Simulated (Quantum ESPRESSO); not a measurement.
## InH (Pm-3m): from the cell to the phonon bands

Symmetry: Pm-3m, No. 221, cubic system. Conventional cell: a = 3.062 Å, b = 3.062 Å, c = 3.062 Å, α = 90.00°, β = 90.00°, γ = 90.00°. Nearest to In lie 8 H at 2.65 Å. H has 8 In at 2.65 Å nearest. Farther neighbours are not listed.

```
In H
1.0
     3.06184    0.00000    0.00000
     0.00000    3.06184    0.00000
     0.00000    0.00000    3.06184
In H
1 1
Direct
  0.00000 0.00000 0.00000
  0.50000 0.50000 0.50000
```

```
method                                                             : DFT LDA, scalar-relativistic, plane waves, PseudoDojo norm-conserving pseudopotentials
program                                                            : Quantum ESPRESSO 7.5
settings of one run                                                : cutoff 74 Ry, 12×12×12 k-mesh, Marzari-Vanderbilt occupations, smearing width 0.02 Ry, response threshold 1.00e-18, 4×4×4 q-mesh
notes                                                              : The structure was built from a prototype and need not be the compound’s stable phase. The most unstable solved mode lies at the zone centre, but modes at other wavevectors are imaginary too, so the distortion may enlarge the cell. These are harmonic frequencies at zero temperature: anharmonic shifts and linewidths and thermal expansion are left out. In a metal the frequencies hang on the k mesh and the smearing, most of all near Kohn anomalies.
space group after relaxation                                       : Pm-3m
volume per atom                                                    : 14.4 Å³
highest optical zone-centre mode (no LO-TO term)                   : -521.7 cm⁻¹
q mesh                                                             : 4×4×4
lowest mode on the q mesh (acoustic ones at the zone centre apart) : -521.7 cm⁻¹
imaginary modes on the q mesh                                      : yes
```

InH (Pm-3m) is unstable: a mode solved on the 4×4×4 mesh is imaginary, 522i cm⁻¹; its spectrum reaches 313 cm⁻¹. At the LDA level the optical modes of InH (Pm-3m) at the zone centre lie at 522i cm⁻¹, so the structure is a saddle point, with 3 modes beyond 10i cm⁻¹ there.

Wall times in the study that this comes from, which may hold more runs than are used here (LDA, InH, 2 atoms), on shared hosts:

| program | run | k-mesh | cutoff | q-mesh | hardware | runs | wall time |
| --- | --- | --- | --- | --- | --- | --- | --- |
| Quantum ESPRESSO's pw.x | SCF | 6×6×6 | 74 Ry | – | 4 MPI ranks of Intel Xeon 6975P-C (Granite Rapids) | 1 | 2.5 s |
| Quantum ESPRESSO's pw.x | cell relaxation | 12×12×12 | 89 Ry | – | 4 MPI ranks of Intel Xeon 6975P-C (Granite Rapids) | 1 | 47 s |
| Quantum ESPRESSO's pw.x | SCF | 12×12×12 | 74 Ry | – | 4 MPI ranks of Intel Xeon 6975P-C (Granite Rapids) | 1 | 4.4 s |
| Quantum ESPRESSO's ph.x | phonons by linear response | 12×12×12 | 74 Ry | 4×4×4 | 4 MPI ranks of Intel Xeon 6975P-C (Granite Rapids) | 1 | 33 min |
| Quantum ESPRESSO's q2r.x | real-space force constants | 12×12×12 | 74 Ry | 4×4×4 | 1 thread of Intel Xeon 6975P-C (Granite Rapids) | 1 | 0.74 s |
| Quantum ESPRESSO's matdyn.x | phonon dispersion | 12×12×12 | 74 Ry | 4×4×4 | 1 thread of Intel Xeon 6975P-C (Granite Rapids) | 2 | 0.67 to 0.69 s each |
| Quantum ESPRESSO's matdyn.x | phonon density of states | 12×12×12 | 74 Ry | 4×4×4 | 1 thread of Intel Xeon 6975P-C (Granite Rapids) | 1 | 6.6 s |
| Quantum ESPRESSO's dynmat.x | zone-centre modes, IR and Raman | 12×12×12 | 74 Ry | – | 1 thread of Intel Xeon 6975P-C (Granite Rapids) | 2 | 0.67 to 0.71 s each |
| Quantum ESPRESSO's dynmat.x | zone-centre modes, IR and Raman (altered settings) | 12×12×12 | 74 Ry | – | 1 thread of Intel Xeon 6975P-C (Granite Rapids) | 1 | 0.68 s |

Each time is that of one step. Some steps read the files of earlier runs, which need not all be listed here.

[Host names and launcher messages were left out of these logs when they were recorded.]

[Logs are printed without paths, hosts, clocks, repeated set-up lines and the standing remarks that a program may print on its own settings, such as how far it seeks lower states.]

[Hosts, paths, dates, database ids (printed as entryN), source tags and the programs' standing remarks are cut or masked in the printed files.]
